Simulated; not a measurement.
# 3-layer 2H-WSSe (2H stacking) in a perpendicular field, part 3 of 3

Aim: how the 3-layer 2H-WSSe (2H stacking) screens a field along its normal, and what the field does to its bands. A positive field points along +c.

Plane-wave DFT, PBE-D3(BJ), built-in PAW.

So far, gap along the path (eV): step 3 (atoms held, field 0, start network) 0.364; step 5 (field -0.05 V/Å) 0.435; step 6 (field 0.1 V/Å) 0.224; step 7 (field -0.1 V/Å) 0.505; step 8 (field 0.2 V/Å) 0.119.

### 9. Single point, field -0.2 V/Å

input.yaml reads:

```yaml
crystal:
  lattice:
    - [3.2169687175, 0.0, 0.0]
    - [-1.6084843588, 2.7859766325, 0.0]
    - [0.0, 0.0, 33.7390499218]
  atoms:
    - { symbol: Se, position: [0.3333333333, 0.6666666667, 0.2667532139] }
    - { symbol: W, position: [0.0, 0.0, 0.3177118486] }
    - { symbol: S, position: [0.3333333333, 0.6666666667, 0.3634187258] }
    - { symbol: Se, position: [0.0, 0.0, 0.4517152478] }
    - { symbol: W, position: [0.3333333333, 0.6666666667, 0.5026202428] }
    - { symbol: S, position: [0.0, 0.0, 0.5483085172] }
    - { symbol: Se, position: [0.3333333333, 0.6666666667, 0.6365579489] }
    - { symbol: W, position: [0.0, 0.0, 0.6874902512] }
    - { symbol: S, position: [0.3333333333, 0.6666666667, 0.7332467861] }
kpoints:
  mp_grid: { grid: [18, 18, 1] }
  band_path:
    path: [[0, 0, 0], [0.5, 0, 0], [0.33333333, 0.33333333, 0], [0, 0, 0]]
    npoints: 16
hamiltonian:
  xc: pbe
  dispersion: d3bj
scf:
  occupations: { method: fermi_dirac, width: 0.02585 }
  convergence: { dr2_threshold: 1.0e-10 }
efield:
  axis: 3
  dipole_correction: true
  ramp_position: 0.963
  ramp_width: 0.0697
  amplitude: -0.2
output:
  write_potential: true
  write_density: true
  volumetric_format: npy
```

Command:

```bash
$ dft run input.yaml --threads 4 --pin off --max-ram 8192MiB --backend cpu --events-out ev --progress --plain --runs-dir out
```

Numbers of over 12 decimals in the logs are rounded to 6 here.

The log of the run:

```text
[...]
Crystal: 9 atoms, lattice volume = 302.383 Å³
Basis set: ecut = 420 eV, 5993 PW (Γ)
Bands: 65, of which v1, the nominal top of the filled ones, is band 54 counted from 1 (53 counted from 0)
Symmetry: 6 space group operations
[...]
k-points: 37 of 324 (time reversal used)
[...]
k-point 0: bands = [... 50 lower, 3.6560, 4.0500, 4.5023, 5.0034, 6.8618, 6.8618, 7.1430, 7.1430, ... 7 higher]
  k-point 1: bands = [... 50 lower, 3.6058, 4.0683, 4.4674, 4.9371, 6.8151, 6.9058, 6.9483, 7.1304, ... 7 higher]
  k-point 2: bands = [... 50 lower, 3.5136, 3.9883, 4.3471, 4.7446, 6.5195, 6.7551, 6.8423, 7.1070, ... 7 higher]
  k-point 36: bands = [... 50 lower, 2.4948, 3.8981, 4.3550, 4.8545, 5.7412, 6.2059, 6.6952, 6.7518, ... 7 higher]
[key lines of the parts left out:]
SCF converged after 20 iterations
Free energy (F): -50277.614113 eV
Fermi energy:    5.300690 eV
Dipole field:    D = -0.155839 V/Å  (p = -0.260419 e·Å, saw-weighted, corrected)
```

Wall time 2.9 min (4 threads of Intel Xeon at 2.50GHz (Skylake/Cascade Lake), shared host); peak memory 1.2 GiB; 7.1 min of CPU time.

The dipole is -0.260 e·Å, -0.160 e·Å from its value without field, and the gap 0.638 eV.

### 10. Atoms held, field 0.3 V/Å

input.yaml: that of step 9 with these lines changed.

```diff
@@ -29,5 +29,5 @@
   dipole_correction: true
-  ramp_position: 0.963
-  ramp_width: 0.0697
-  amplitude: -0.2
+  ramp_position: 0.9608
+  ramp_width: 0.0739
+  amplitude: 0.3
 output:
```

The log of the run:

```text
[...]
Crystal: 9 atoms, lattice volume = 302.383 Å³
Basis set: ecut = 420 eV, 5993 PW (Γ)
Bands: 65, of which v1, the nominal top of the filled ones, is band 54 counted from 1 (53 counted from 0)
Symmetry: 6 space group operations
[...]
k-points: 37 of 324 (time reversal used)
[...]
k-point 0: bands = [... 50 lower, 3.9836, 3.9836, 4.5873, 5.2632, 6.5453, 6.5453, 6.7898, 6.7898, ... 7 higher]
  k-point 1: bands = [... 50 lower, 3.9096, 4.0274, 4.5708, 5.2089, 6.4907, 6.5857, 6.5938, 6.7733, ... 7 higher]
  k-point 2: bands = [... 50 lower, 3.7276, 3.9351, 4.4671, 5.0541, 6.1427, 6.4530, 6.5181, 6.9308, ... 7 higher]
  k-point 36: bands = [... 50 lower, 2.8299, 3.5645, 4.3456, 5.1784, 5.4086, 6.2011, 6.4826, 7.0256, ... 7 higher]
[key lines of the parts left out:]
SCF converged after 24 iterations
Free energy (F): -50277.584776 eV
Fermi energy:    5.272480 eV
Dipole field:    D = 0.089404 V/Å  (p = 0.149401 e·Å, saw-weighted, corrected)
```

The job ended after 3.4 min (4 threads; peak memory 1.2 GiB; 8.2 min of CPU time).

The dipole is 0.149 e·Å, 0.250 e·Å from its value without field, and the gap 0.061 eV.

### 11. Atoms held, field -0.3 V/Å

input.yaml: that of step 10 with these lines changed.

```diff
@@ -31,3 +31,3 @@
   ramp_width: 0.0739
-  amplitude: 0.3
+  amplitude: -0.3
 output:
```

The log of the run:

```text
[...]
Crystal: 9 atoms, lattice volume = 302.383 Å³
Basis set: ecut = 420 eV, 5993 PW (Γ)
Bands: 65, of which v1, the nominal top of the filled ones, is band 54 counted from 1 (53 counted from 0)
Symmetry: 6 space group operations
[...]
k-points: 37 of 324 (time reversal used)
[...]
k-point 0: bands = [... 50 lower, 3.5700, 4.0651, 4.4900, 4.9494, 6.9407, 6.9407, 7.2302, 7.2302, ... 7 higher]
  k-point 1: bands = [... 50 lower, 3.5327, 4.0831, 4.4508, 4.8797, 6.8948, 6.9833, 7.0372, 7.2188, ... 7 higher]
  k-point 2: bands = [... 50 lower, 3.4589, 4.0191, 4.3202, 4.6754, 6.6092, 6.8278, 6.9217, 7.1132, ... 7 higher]
  k-point 36: bands = [... 50 lower, 2.4101, 3.9804, 4.3545, 4.7703, 5.8245, 6.2041, 6.6083, 6.8064, ... 7 higher]
[key lines of the parts left out:]
SCF converged after 21 iterations
Free energy (F): -50277.644153 eV
Fermi energy:    5.307522 eV
Dipole field:    D = -0.203687 V/Å  (p = -0.340376 e·Å, saw-weighted, corrected)
```

Run time: 3.4 min. Hardware: 4 threads; peak memory 1.2 GiB.

The dipole is -0.340 e·Å, -0.240 e·Å from its value without field, and the gap 0.761 eV.

### 12. Single point, field 0.4 V/Å

input.yaml: that of step 11 with these lines changed.

```diff
@@ -29,5 +29,5 @@
   dipole_correction: true
-  ramp_position: 0.9608
-  ramp_width: 0.0739
-  amplitude: -0.3
+  ramp_position: 0.9333
+  ramp_width: 0.1289
+  amplitude: 0.4
 output:
```

The log of the run:

```text
[...]
Crystal: 9 atoms, lattice volume = 302.383 Å³
Basis set: ecut = 420 eV, 5993 PW (Γ)
Bands: 65, of which v1, the nominal top of the filled ones, is band 54 counted from 1 (53 counted from 0)
Symmetry: 6 space group operations
[...]
k-points: 37 of 324 (time reversal used)
[...]
k-point 0: bands = [... 50 lower, 3.9963, 3.9963, 4.5916, 5.2774, 6.5291, 6.5291, 6.7692, 6.7692, ... 7 higher]
  k-point 1: bands = [... 50 lower, 3.9222, 4.0304, 4.5760, 5.2237, 6.4715, 6.5590, 6.5779, 6.7523, ... 7 higher]
  k-point 2: bands = [... 50 lower, 3.7399, 3.9365, 4.4722, 5.0709, 6.1133, 6.4371, 6.5004, 6.9118, ... 7 higher]
  k-point 36: bands = [... 50 lower, 2.8475, 3.5467, 4.3413, 5.1915, 5.3916, 6.1969, 6.4641, 7.0381, ... 7 higher]
[key lines of the parts left out:]
SCF converged after 26 iterations
Free energy (F): -50277.604083 eV
Fermi energy:    5.266989 eV
Dipole field:    D = 0.141780 V/Å  (p = 0.236924 e·Å, saw-weighted, corrected)
```

Wall time 3.7 min (4 threads); peak memory 1.2 GiB; 9.8 min of CPU time.

The dipole is 0.237 e·Å, 0.337 e·Å from its value without field.

### 13. Atoms held, field -0.4 V/Å

input.yaml: that of step 12 with these lines changed.

```diff
@@ -31,3 +31,3 @@
   ramp_width: 0.1289
-  amplitude: 0.4
+  amplitude: -0.4
 output:
```

The log of the run:

```text
[...]
Crystal: 9 atoms, lattice volume = 302.383 Å³
Basis set: ecut = 420 eV, 5993 PW (Γ)
Bands: 65, of which v1, the nominal top of the filled ones, is band 54 counted from 1 (53 counted from 0)
Symmetry: 6 space group operations
[...]
k-points: 37 of 324 (time reversal used)
[...]
k-point 0: bands = [... 50 lower, 3.4834, 4.0670, 4.4857, 4.9026, 7.0191, 7.0191, 7.3109, 7.3109, ... 7 higher]
  k-point 1: bands = [... 50 lower, 3.4575, 4.0853, 4.4436, 4.8295, 6.9741, 7.0602, 7.1258, 7.2700, ... 7 higher]
  k-point 2: bands = [... 50 lower, 3.4030, 4.0426, 4.2998, 4.6130, 6.6974, 6.8971, 6.9995, 7.1191, ... 7 higher]
  k-point 36: bands = [... 50 lower, 2.3259, 4.0613, 4.3539, 4.6863, 5.9077, 6.2018, 6.5206, 6.8532, ... 7 higher]
[key lines of the parts left out:]
SCF converged after 15 iterations
Free energy (F): -50277.682188 eV
Fermi energy:    5.314635 eV
Dipole field:    D = -0.251528 V/Å  (p = -0.420321 e·Å, saw-weighted, corrected)
```

It took 2.9 min on 4 threads; peak memory 1.2 GiB; 7.8 min of CPU time.

The dipole is -0.420 e·Å, -0.320 e·Å from its value without field, and the gap 0.870 eV.

### 14. Response, atoms held

This step: plane-wave DFT, PBE-D3(BJ), built-in PAW; response to a field along the normal, atoms held.

The dipoles give the slope, and the difference of two potentials shows where the field is screened.

Numbers from this step:

```
equivalent conductor thickness p/(ε₀AE) : 16.21 Å
distance between the outer atoms        : 15.74 Å
```

The dipole of the cell by applied field:

```
applied field (V/Å)  dipole of the cell (e·Å)
             -0.400                    -0.420
             -0.300                    -0.340
             -0.200                    -0.260
             -0.100                    -0.180
             -0.050                    -0.140
              0.000                    -0.100
              0.050                   -0.0602
              0.100                   -0.0198
              0.200                    0.0633
              0.300                     0.149
              0.400                     0.237
```

Local field over the applied field, running mean. From the potentials at -0.05 and 0.05 V/Å; running mean over 2.8 Å. Table of local field over applied field by z:

```
z (Å)  local field over applied field
    5                           0.994
    6                           0.952
    7                           0.764
    8                           0.448
    9                           0.158
   10                          0.0472
   11                          0.0431
   12                           0.110
   13                           0.224
   14                           0.243
   15                           0.148
   16                          0.0516
   17                          0.0345
   18                          0.0853
   19                           0.203
   20                           0.248
   21                           0.179
   22                          0.0677
   23                          0.0361
   24                          0.0796
   25                           0.266
   26                           0.582
   27                           0.866
   28                           0.979
   29                           0.998
```

Electrons, planar mean, per unit field. Induced electron density against z:

```
z (Å)  induced electron density (e/Å³ per V/Å)
    5                                   2.2e-5
    6                                   1.9e-4
    7                                  0.00127
    8                                  0.00356
    9                                   8.5e-4
   10                                  -8.0e-4
   11                                   3.3e-4
   12                                  -6.9e-4
   13                                 -0.00201
   14                                  0.00140
   15                                   8.5e-4
   16                                  -2.9e-4
   17                                   3.1e-4
   18                                  -3.1e-4
   19                                 -0.00155
   20                                   4.0e-4
   21                                  0.00115
   22                                   2.8e-4
   23                                  -1.2e-4
   24                                   2.2e-4
   25                                 -0.00106
   26                                 -0.00307
   27                                  -5.9e-4
   28                                  -7.5e-5
   29                                  -8.1e-6
```

The smaller of the gaps on the path and on the k-mesh, counted as 0 under 0.03 eV. Gap against applied field:

```
applied field (V/Å)  gap (eV)
             -0.400     0.870
             -0.300     0.761
             -0.200     0.638
             -0.100     0.505
             -0.050     0.435
              0.000     0.364
              0.050     0.292
              0.100     0.224
              0.200     0.119
              0.300    0.0611
              0.400         0
```

By hand: between -0.05 and 0.05 V/Å the dipole changes by 0.08020 e·Å, a slope of 0.8020 e·Å²/V. A perfect conductor of thickness t has p = ε₀AEt, so t = 180.95 × 0.8020 / 8.962 = 16.19 Å (e/ε₀ = 180.95 V·Å, A in Å²).

The induced dipole is that of a conductor 16.21 Å thick.

### 15. What came out

* gap without field: 0.364 eV
* ionisation energy, upper face: 5.67 eV
* electron affinity, upper face: 5.31 eV
* step between the vacuum levels: 2.03 eV
* equivalent conductor thickness, atoms held: 16.2 Å

The induced dipole equals that of a perfect conductor 16.21 Å thick, while the outer atoms lie 15.74 Å apart; an out-of-plane ε follows only once a thickness t is chosen, by 1 − 1/ε = 16.21 Å / t. The two faces differ: the vacuum level above lies 2.03 eV higher than the one below. The gap goes from 0.36 eV to 0.87 eV at -0.4 V/Å. With the field reversed the gap is closed at 0.4 V/Å. Semilocal functionals give gaps that are too small, and excitons are not included. Spin-orbit coupling is left out, which matters for the bands of elements this heavy.

[Logs are printed without paths, hosts, clocks, repeated set-up lines and the standing remarks that a program may print on its own settings, such as how far it seeks lower states.]

[Hosts, paths, dates, database ids (printed as entryN), source tags and the programs' standing remarks are cut or masked in the printed files.]

[Maps of the electrostatic potential energy from the program leave out the sawtooth potential of an applied field or a dipole correction, so their vacuum need not be flat; planar profiles and work functions include it.]
